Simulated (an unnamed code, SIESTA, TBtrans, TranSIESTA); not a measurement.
# Green-function transport: 2 layers of MgO(001) between Pt(100) leads (relaxed at zero bias, lead layers held), part 2 of 3

Which level of theory is enough for the transmission of 2 layers of MgO(001) between Pt(100) leads (relaxed at zero bias, lead layers held)? The current runs along the third cell vector; the first and last atoms are layers of the leads.

SIESTA 5.4.2, the unnamed code, TranSIESTA 5.4.2 and TBtrans 5.4.2; PBE, numerical atomic orbitals (DZP), PseudoDojo norm-conserving files converted to PSML; other levels are named step by step (the session's first sound run).

So far. Step 4 (Bulk run of the lead): SIESTA lists orbital radii in bohr. The longest on the lead's atoms, 6.39 bohr, is 3.38 Å, so two such orbitals overlap up to 6.77 Å; the nearest atoms of layers two apart are 10.12 Å apart. The projectors of the pseudopotentials let the Hamiltonian reach a little farther than the overlap. Step 5 (Self-consistent junction, 0 V, case PBE, DZP): The open region is not held to a fixed charge; it ends 0.022 electron over neutrality, which is small.

## Step 6: Transmission at zero bias, case PBE, DZP

This step: PBE, numerical atomic orbitals (DZP), PseudoDojo norm-conserving files converted to PSML; open system by non-equilibrium Green functions (TBtrans 5.4.2).

With the Hamiltonian fixed, the transmission follows on an energy grid along the real axis; no further self-consistency is needed.

The input, TBT.fdf:

```
TS.Voltage 0 eV
%block TBT.k
  18 0 0 0.0
  0 18 0 0.0
  0 0 1 0.0
%endblock TBT.k
%block TBT.Contour.line
  from -1.02 eV to 1.02 eV
  delta 0.04 eV
  method mid-rule
%endblock TBT.Contour.line
TBT.T.Bulk true
TBT.DOS.Gf true
TBT.T.Eig 0
TBT.Elecs.Eta 0.0001 eV
%include DEV.fdf
```

Run with:

```sh
$ OMP_NUM_THREADS=1 mpirun -n 4 tbtrans TBT.fdf > dzp.tbt0.out
```

This step gave:

- transmission at the Fermi level: 0.05022
- open channels of the lead: 2.132
- conductance: 0.05191 G₀
- conductance per area: 5.10e13 S/m²

One spin. Transmission against energy, zero at the Fermi level:

| energy (eV) | transmission |
| --- | --- |
| -1.000 | 0.0310 |
| -0.960 | 0.0319 |
| -0.880 | 0.0580 |
| -0.840 | 0.0439 |
| -0.800 | 0.0369 |
| -0.720 | 0.0393 |
| -0.680 | 0.0525 |
| -0.640 | 0.0293 |
| -0.560 | 0.0334 |
| -0.520 | 0.0351 |
| -0.480 | 0.0524 |
| -0.440 | 0.0462 |
| -0.400 | 0.0427 |
| -0.360 | 0.0503 |
| -0.280 | 0.0526 |
| -0.240 | 0.0533 |
| -0.200 | 0.0419 |
| -0.120 | 0.0417 |
| -0.080 | 0.0474 |
| -0.040 | 0.0468 |
| 0.000 | 0.0502 |
| 0.040 | 0.0594 |
| 0.080 | 0.0586 |
| 0.120 | 0.0579 |
| 0.200 | 0.0650 |
| 0.240 | 0.0690 |
| 0.280 | 0.0676 |
| 0.360 | 0.0736 |
| 0.400 | 0.0749 |
| 0.440 | 0.0773 |
| 0.520 | 0.0804 |
| 0.560 | 0.0820 |
| 0.640 | 0.0848 |
| 0.680 | 0.0860 |
| 0.720 | 0.0872 |
| 0.800 | 0.0893 |
| 0.840 | 0.0905 |
| 0.880 | 0.0917 |
| 0.960 | 0.0927 |
| 1.000 | 0.0937 |

At the mean Fermi level; k in fractions of b1, b2. Transmission by k, the first 40 of 164 rows:

| k1 | k2 | weight | t |
| --- | --- | --- | --- |
| -0.4444 | 0 | 0.006173 | 0.04608 |
| -0.3889 | 0 | 0.006173 | 0.01885 |
| -0.3333 | 0 | 0.006173 | 0.01074 |
| -0.2778 | 0 | 0.006173 | 0.04294 |
| -0.2222 | 0 | 0.006173 | 0.1073 |
| -0.1667 | 0 | 0.006173 | 0.2093 |
| -0.1111 | 0 | 0.006173 | 0.3402 |
| -0.05556 | 0 | 0.006173 | 0.2008 |
| 0 | 0 | 0.003086 | 0.6864 |
| 0.5 | 0 | 0.003086 | 3.56e-6 |
| -0.4444 | 0.05556 | 0.006173 | 0.02447 |
| -0.3889 | 0.05556 | 0.006173 | 0.02612 |
| -0.3333 | 0.05556 | 0.006173 | 0.009828 |
| -0.2778 | 0.05556 | 0.006173 | 0.02362 |
| -0.2222 | 0.05556 | 0.006173 | 0.08919 |
| -0.1667 | 0.05556 | 0.006173 | 0.1786 |
| -0.1111 | 0.05556 | 0.006173 | 0.3029 |
| -0.05556 | 0.05556 | 0.006173 | 0.3564 |
| 0 | 0.05556 | 0.006173 | 0.2008 |
| 0.05556 | 0.05556 | 0.006173 | 0.3564 |
| 0.1111 | 0.05556 | 0.006173 | 0.3029 |
| 0.1667 | 0.05556 | 0.006173 | 0.1786 |
| 0.2222 | 0.05556 | 0.006173 | 0.08919 |
| 0.2778 | 0.05556 | 0.006173 | 0.02362 |
| 0.3333 | 0.05556 | 0.006173 | 0.009828 |
| 0.3889 | 0.05556 | 0.006173 | 0.02612 |
| 0.4444 | 0.05556 | 0.006173 | 0.02447 |
| 0.5 | 0.05556 | 0.006173 | 0.00205 |
| -0.4444 | 0.1111 | 0.006173 | 0.02422 |
| -0.3889 | 0.1111 | 0.006173 | 0.02021 |
| -0.3333 | 0.1111 | 0.006173 | 0.00373 |
| -0.2778 | 0.1111 | 0.006173 | 0.01751 |
| -0.2222 | 0.1111 | 0.006173 | 0.06737 |
| -0.1667 | 0.1111 | 0.006173 | 0.139 |
| -0.1111 | 0.1111 | 0.006173 | 0.2313 |
| -0.05556 | 0.1111 | 0.006173 | 0.3029 |
| 0 | 0.1111 | 0.006173 | 0.3402 |
| 0.05556 | 0.1111 | 0.006173 | 0.3029 |
| 0.1111 | 0.1111 | 0.006173 | 0.2313 |
| 0.1667 | 0.1111 | 0.006173 | 0.139 |

Mulliken DOS an atom, one spin over height of the atomic layer and energy from the Fermi level.

Values in states/eV, 22 rows by 6 columns, each cell a mean:
```
0.24 0.15 0.03 0.03 0.15 0.24
0.18 0.14 0.03 0.03 0.14 0.18
0.17 0.13 0.03 0.03 0.13 0.17
0.13 0.11 0.02 0.02 0.11 0.13
0.13 0.11 0.02 0.02 0.11 0.13
0.13 0.12 0.02 0.02 0.12 0.13
0.25 0.26 0.03 0.03 0.26 0.25
0.39 0.30 0.03 0.03 0.30 0.39
0.61 0.36 0.03 0.03 0.36 0.61
0.93 0.68 0.05 0.05 0.68 0.93
1.15 0.78 0.06 0.06 0.78 1.15
1.16 0.71 0.05 0.05 0.71 1.16
1.00 0.65 0.04 0.04 0.65 1.00
0.91 0.65 0.05 0.05 0.65 0.91
0.82 0.64 0.04 0.04 0.64 0.82
0.85 0.66 0.04 0.04 0.66 0.85
0.65 0.59 0.04 0.04 0.59 0.65
0.60 0.61 0.04 0.04 0.61 0.60
0.62 0.74 0.04 0.04 0.74 0.62
0.73 0.75 0.04 0.04 0.75 0.73
0.70 0.83 0.04 0.04 0.83 0.70
0.54 0.77 0.04 0.04 0.77 0.54
```
Columns: height of the atomic layer (Å) from 8.83 to 19.3 (not evenly spaced); rows upwards: energy from the Fermi level (eV) from -1 to 1.

One spin. Open channels of the lead against energy, zero at the Fermi level:

| energy (eV) | open channels of the lead |
| --- | --- |
| -1.000 | 2.07 |
| -0.920 | 2.13 |
| -0.800 | 1.91 |
| -0.720 | 1.91 |
| -0.600 | 2.01 |
| -0.520 | 2.15 |
| -0.440 | 2.34 |
| -0.320 | 2.13 |
| -0.240 | 2.43 |
| -0.160 | 2.60 |
| -0.040 | 2.33 |
| 0.000 | 2.13 |
| 0.040 | 1.95 |
| 0.160 | 1.48 |
| 0.240 | 1.22 |
| 0.320 | 1.08 |
| 0.440 | 0.891 |
| 0.520 | 0.781 |
| 0.600 | 0.781 |
| 0.720 | 0.781 |
| 0.800 | 0.830 |
| 0.920 | 0.879 |
| 1.000 | 0.977 |

One spin; device region. Density of states, device against energy, zero at the Fermi level; read off at these points:

| energy (eV) | density of states, device (states/eV) |
| --- | --- |
| -1.000 | 2.70 |
| -0.960 | 2.73 |
| -0.880 | 3.20 |
| -0.840 | 3.21 |
| -0.800 | 3.35 |
| -0.720 | 2.80 |
| -0.680 | 3.09 |
| -0.640 | 2.48 |
| -0.560 | 2.44 |
| -0.520 | 2.58 |
| -0.440 | 3.10 |
| -0.400 | 3.28 |
| -0.360 | 3.23 |
| -0.280 | 3.14 |
| -0.240 | 3.49 |
| -0.200 | 3.19 |
| -0.120 | 3.55 |
| -0.080 | 3.93 |
| -0.040 | 3.62 |
| 0.000 | 4.50 |
| 0.040 | 4.46 |
| 0.080 | 3.37 |
| 0.120 | 2.74 |
| 0.160 | 4.28 |
| 0.200 | 2.17 |
| 0.240 | 2.26 |
| 0.280 | 1.38 |
| 0.360 | 1.59 |
| 0.400 | 1.01 |
| 0.440 | 1.17 |
| 0.520 | 0.600 |
| 0.560 | 0.588 |
| 0.640 | 0.570 |
| 0.680 | 0.563 |
| 0.720 | 0.558 |
| 0.800 | 0.676 |
| 0.840 | 0.767 |
| 0.880 | 0.754 |
| 0.960 | 0.794 |
| 1.000 | 1.05 |

The conductance is 0.0519 G0. By hand: With G0 = 2e²/h = 77.48 µS, G = 0.0519 × 77.48 µS = 4.02 µS, a resistance of 249 kΩ a cell. Per area that is a resistance of 0.0196 Ω µm².

## Step 7: Self-consistent junction, 0 V, case periodic cell

This step: PBE, numerical atomic orbitals (DZP), PseudoDojo norm-conserving files converted to PSML; periodic run of the junction (SIESTA 5.4.2).

Changed here: periodic cell. A periodic run needs no contour and no self-energies in its cycle; at zero bias it agrees with the open one where the leads screen well.

The input, DEV.fdf:

```
SystemLabel DEV
NumberOfAtoms 16
NumberOfSpecies 3
%block ChemicalSpeciesLabel
  1 78 Pt
  2 8 O
  3 12 Mg
%endblock ChemicalSpeciesLabel
LatticeConstant 1.0 Ang
%block LatticeVectors
  2.807214 0.000000 0.000000
  0.000000 2.807214 0.000000
  0.000000 0.000000 28.115000
%endblock LatticeVectors
AtomicCoordinatesFormat Ang
%block AtomicCoordinatesAndAtomicSpecies
  0.000000 0.000000 0.992500 1
  1.403607 1.403607 2.977500 1
  0.000000 0.000000 4.962500 1
  1.403607 1.403607 6.947500 1
  -0.000000 -0.000000 8.825481 1
  1.403607 1.403607 10.747062 1
  1.403607 1.403607 13.065915 2
  -0.000000 0.000000 12.924133 3
  0.000000 0.000000 15.049095 2
  1.403607 1.403607 15.190853 3
  0.000000 -0.000000 17.367930 1
  1.403607 1.403607 19.289518 1
  0.000000 0.000000 21.167500 1
  1.403607 1.403607 23.152500 1
  0.000000 0.000000 25.137500 1
  1.403607 1.403607 27.122500 1
%endblock AtomicCoordinatesAndAtomicSpecies
XC.Functional GGA
XC.Authors PBE
PAO.BasisSize DZP
PAO.EnergyShift 0.01 Ry
PAO.SplitNorm 0.15
Mesh.Cutoff 300 Ry
ElectronicTemperature 300 K
Spin non-polarized
MaxSCFIterations 200
SCF.MustConverge true
SCF.DM.Tolerance 0.0001
SCF.H.Tolerance 0.001 eV
SCF.Mixer.Method Pulay
SCF.Mixer.Weight 0.05
SCF.Mixer.History 10
WriteMullikenPop 1
%block kgrid.MonkhorstPack
  10 0 0 0.0
  0 10 0 0.0
  0 0 2 0.0
%endblock kgrid.MonkhorstPack
%block TS.Elecs
  Left
  Right
%endblock TS.Elecs
%block TS.Elec.Left
  HS ELEC.TSHS
  DM-init bulk
  chemical-potential Left
  semi-inf-direction -A3
  electrode-position 1
  bulk true
  Eta 0.0001 eV
  Out-of-core true
  tbt.Out-of-core false
%endblock TS.Elec.Left
%block TS.Elec.Right
  HS ELEC.TSHS
  DM-init bulk
  chemical-potential Right
  semi-inf-direction +A3
  electrode-position end -1
  bulk true
  Eta 0.0001 eV
  Out-of-core true
  tbt.Out-of-core false
%endblock TS.Elec.Right
%block TS.ChemPots
  Left
  Right
%endblock TS.ChemPots
%block TS.ChemPot.Left
  mu V/2
  contour.eq
    begin
      C-Left
      T-Left
    end
%endblock TS.ChemPot.Left
%block TS.Contour.C-Left
  part circle
  from -120.0 eV + V/2 to -10 kT + V/2
  points 40
  method g-legendre
%endblock TS.Contour.C-Left
%block TS.Contour.T-Left
  part tail
  from prev to inf
  points 10
  method g-fermi
%endblock TS.Contour.T-Left
%block TS.ChemPot.Right
  mu -V/2
  contour.eq
    begin
      C-Right
      T-Right
    end
%endblock TS.ChemPot.Right
%block TS.Contour.C-Right
  part circle
  from -120.0 eV - V/2 to -10 kT - V/2
  points 40
  method g-legendre
%endblock TS.Contour.C-Right
%block TS.Contour.T-Right
  part tail
  from prev to inf
  points 10
  method g-fermi
%endblock TS.Contour.T-Right
TS.Elecs.Neglect.Principal true
TS.Contours.Eq.Pole 2.5 eV
%block TS.Contours.nEq
  neq
%endblock TS.Contours.nEq
%block TS.Contour.nEq.neq
  part line
  from -|V|/2 - 5 kT to |V|/2 + 5 kT
  delta 0.02 eV
  method mid-rule
%endblock TS.Contour.nEq.neq
Diag.ParallelOverK true
SaveElectrostaticPotential true
DM.UseSaveDM true
SolutionMethod diagon
TS.HS.Save true
```

Run with:

```sh
$ OMP_NUM_THREADS=1 mpirun -n 4 siesta DEV.fdf > periodic.scf0.out
```

Counted from each run's Fermi level, the end layer's on-site energies lie 0.087 eV from those of the bulk electrode, a step that scatters a little.

## Step 8: T(E) at 0 V, case periodic cell

This step: PBE, numerical atomic orbitals (DZP), PseudoDojo norm-conserving files converted to PSML; Hamiltonian of the periodic cell between leads' self-energies (TBtrans 5.4.2).

TBT.fdf: that of step 6 with these lines changed.

```diff
@@ -1,2 +1,3 @@
 TS.Voltage 0 eV
+TBT.HS DEV.TSHS
 %block TBT.k
```

Run with:

```sh
$ OMP_NUM_THREADS=1 mpirun -n 4 tbtrans TBT.fdf > periodic.tbt0.out
```

One spin. Transmission against energy, zero at the Fermi level:

| energy (eV) | transmission |
| --- | --- |
| -1.000 | 0.0358 |
| -0.920 | 0.0578 |
| -0.880 | 0.0671 |
| -0.800 | 0.0468 |
| -0.720 | 0.0475 |
| -0.600 | 0.0311 |
| -0.520 | 0.0414 |
| -0.440 | 0.0473 |
| -0.320 | 0.0383 |
| -0.280 | 0.0521 |
| -0.240 | 0.0468 |
| -0.160 | 0.0411 |
| -0.040 | 0.0450 |
| 0.000 | 0.0487 |
| 0.040 | 0.0531 |
| 0.080 | 0.0606 |
| 0.160 | 0.0565 |
| 0.240 | 0.0694 |
| 0.320 | 0.0659 |
| 0.400 | 0.0890 |
| 0.440 | 0.0711 |
| 0.520 | 0.0740 |
| 0.600 | 0.0766 |
| 0.720 | 0.0798 |
| 0.800 | 0.0816 |
| 0.920 | 0.0845 |
| 1.000 | 0.0853 |

The conductance is 0.0493 G0, 5.1 % under that of the case PBE, DZP. Per area that is a resistance of 0.0206 Ω µm².

## Step 9: The junction at zero bias, case basis TZP, energy shift 0.002 Ry

This step: PBE, numerical atomic orbitals (TZP), PseudoDojo norm-conserving files converted to PSML; open system by non-equilibrium Green functions (TranSIESTA 5.4.2).

Changed here: basis TZP, energy shift 0.002 Ry. A smaller basis is cheaper as a rule and a larger one more complete; the conductance shows what that is worth. The electrode was run again at this level first.

DEV.fdf: that of step 7 with these lines changed.

```diff
@@ -35,4 +35,4 @@
 XC.Authors PBE
-PAO.BasisSize DZP
-PAO.EnergyShift 0.01 Ry
+PAO.BasisSize TZP
+PAO.EnergyShift 0.002 Ry
 PAO.SplitNorm 0.15
@@ -43,4 +43,6 @@
 SCF.MustConverge true
-SCF.DM.Tolerance 0.0001
-SCF.H.Tolerance 0.001 eV
+SCF.DM.Tolerance 0.002
+SCF.H.Tolerance 0.03 eV
+TS.SCF.DM.Tolerance 0.0001
+TS.SCF.H.Tolerance 2.205e-04 Ry
 SCF.Mixer.Method Pulay
@@ -138,3 +140,5 @@
 DM.UseSaveDM true
-SolutionMethod diagon
-TS.HS.Save true
+SolutionMethod transiesta
+TS.Voltage 0 eV
+TS.SCF.dQ.Converge false
+TS.Contours.nEq.Eta 0.005 eV
```

Run with:

```sh
$ OMP_NUM_THREADS=1 mpirun -n 4 siesta DEV.fdf > long.scf0.out
```

The open region is not held to a fixed charge; it ends 0.0047 electron under neutrality, which is small.

## Step 10: Transmission at zero bias, case basis TZP, energy shift 0.002 Ry

This step: PBE, numerical atomic orbitals (TZP), PseudoDojo norm-conserving files converted to PSML; open system by non-equilibrium Green functions (TBtrans 5.4.2).

TBT.fdf: that of step 8 with these lines changed.

```diff
@@ -1,3 +1,2 @@
 TS.Voltage 0 eV
-TBT.HS DEV.TSHS
 %block TBT.k
```

Run with:

```sh
$ OMP_NUM_THREADS=1 mpirun -n 4 tbtrans TBT.fdf > long.tbt0.out
```

One spin. Table of transmission by energy, zero at the Fermi level:

| energy (eV) | transmission |
| --- | --- |
| -1.000 | 0.0332 |
| -0.920 | 0.0635 |
| -0.800 | 0.0337 |
| -0.720 | 0.0443 |
| -0.600 | 0.0371 |
| -0.520 | 0.0401 |
| -0.440 | 0.0515 |
| -0.360 | 0.0567 |
| -0.320 | 0.0408 |
| -0.280 | 0.0549 |
| -0.240 | 0.0479 |
| -0.160 | 0.0417 |
| -0.040 | 0.0428 |
| 0.000 | 0.0460 |
| 0.040 | 0.0576 |
| 0.080 | 0.0620 |
| 0.160 | 0.0567 |
| 0.240 | 0.0731 |
| 0.320 | 0.0657 |
| 0.440 | 0.0732 |
| 0.520 | 0.0757 |
| 0.600 | 0.0791 |
| 0.720 | 0.0832 |
| 0.800 | 0.0857 |
| 0.920 | 0.0888 |
| 1.000 | 0.0904 |

The conductance is 0.0489 G0, 5.8 % under that of the case PBE, DZP. Per area that is a resistance of 0.0208 Ω µm².

## Step 11: Self-consistent junction, 0 V, case energy shift 0.02 Ry

This step: PBE, numerical atomic orbitals (DZP), PseudoDojo norm-conserving files converted to PSML; open system by non-equilibrium Green functions (TranSIESTA 5.4.2).

Changed here: energy shift 0.02 Ry. The energy shift sets how far the orbitals reach: a smaller one gives longer tails, which matter for tunnelling. The electrode was run again at this level first.

DEV.fdf: that of step 9 with these lines changed.

```diff
@@ -35,4 +35,4 @@
 XC.Authors PBE
-PAO.BasisSize TZP
-PAO.EnergyShift 0.002 Ry
+PAO.BasisSize DZP
+PAO.EnergyShift 0.02 Ry
 PAO.SplitNorm 0.15
```

Run with:

```sh
$ OMP_NUM_THREADS=1 mpirun -n 4 siesta DEV.fdf > short.scf0.out
```

The open region is not held to a fixed charge; it ends 0.038 electron over neutrality, which can shift levels. The largest force on an atom between the electrode layers and over 3 Å from them is 0.31 eV/Å.

## Step 12: Transmission at zero bias, case energy shift 0.02 Ry

This step: PBE, numerical atomic orbitals (DZP), PseudoDojo norm-conserving files converted to PSML; open system by non-equilibrium Green functions (TBtrans 5.4.2).

TBT.fdf is that of step 10.

Run with:

```sh
$ OMP_NUM_THREADS=1 mpirun -n 4 tbtrans TBT.fdf > short.tbt0.out
```

One spin. Transmission against energy, zero at the Fermi level:

| energy (eV) | transmission |
| --- | --- |
| -1.000 | 0.0293 |
| -0.920 | 0.0541 |
| -0.880 | 0.0528 |
| -0.800 | 0.0357 |
| -0.720 | 0.0414 |
| -0.640 | 0.0295 |
| -0.600 | 0.0323 |
| -0.520 | 0.0389 |
| -0.440 | 0.0508 |
| -0.360 | 0.0542 |
| -0.320 | 0.0432 |
| -0.280 | 0.0555 |
| -0.240 | 0.0491 |
| -0.160 | 0.0451 |
| -0.120 | 0.0414 |
| -0.040 | 0.0489 |
| 0.000 | 0.0522 |
| 0.040 | 0.0602 |
| 0.120 | 0.0772 |
| 0.160 | 0.0644 |
| 0.240 | 0.0697 |
| 0.320 | 0.0723 |
| 0.360 | 0.0746 |
| 0.440 | 0.0780 |
| 0.520 | 0.0816 |
| 0.600 | 0.0846 |
| 0.640 | 0.0859 |
| 0.720 | 0.0882 |
| 0.800 | 0.0903 |
| 0.880 | 0.0926 |
| 0.920 | 0.0931 |
| 0.960 | 0.104 |
| 1.000 | 0.0951 |

The conductance is 0.0539 G0, 3.9 % over that of the case PBE, DZP. Per area that is a resistance of 0.0189 Ω µm².

## Step 13: The junction at zero bias, case functional LDA

This step: LDA, numerical atomic orbitals (DZP), PseudoDojo norm-conserving files converted to PSML; open system by non-equilibrium Green functions (TranSIESTA 5.4.2).

Changed here: functional LDA. The functional moves the levels of the channel against the Fermi level. The electrode was run again at this level first.

DEV.fdf: that of step 11 with these lines changed.

```diff
@@ -33,6 +33,6 @@
 %endblock AtomicCoordinatesAndAtomicSpecies
-XC.Functional GGA
-XC.Authors PBE
+XC.Functional LDA
+XC.Authors PW92
 PAO.BasisSize DZP
-PAO.EnergyShift 0.02 Ry
+PAO.EnergyShift 0.01 Ry
 PAO.SplitNorm 0.15
```

Run with:

```sh
$ OMP_NUM_THREADS=1 mpirun -n 4 siesta DEV.fdf > lda.scf0.out
```

The open region is not held to a fixed charge; it ends 0.024 electron over neutrality, which is small.

## Step 14: Transmission at zero bias, case functional LDA

This step: LDA, numerical atomic orbitals (DZP), PseudoDojo norm-conserving files converted to PSML; open system by non-equilibrium Green functions (TBtrans 5.4.2).

TBT.fdf is that of step 12.

Run with:

```sh
$ OMP_NUM_THREADS=1 mpirun -n 4 tbtrans TBT.fdf > lda.tbt0.out
```

[end of part 2 of 3]

[Logs are printed without paths, hosts, clocks, repeated set-up lines and the standing remarks that a program may print on its own settings, such as how far it seeks lower states.]

[Hosts, paths, dates, database ids (printed as entryN), source tags and the programs' standing remarks are cut or masked in the printed files.]
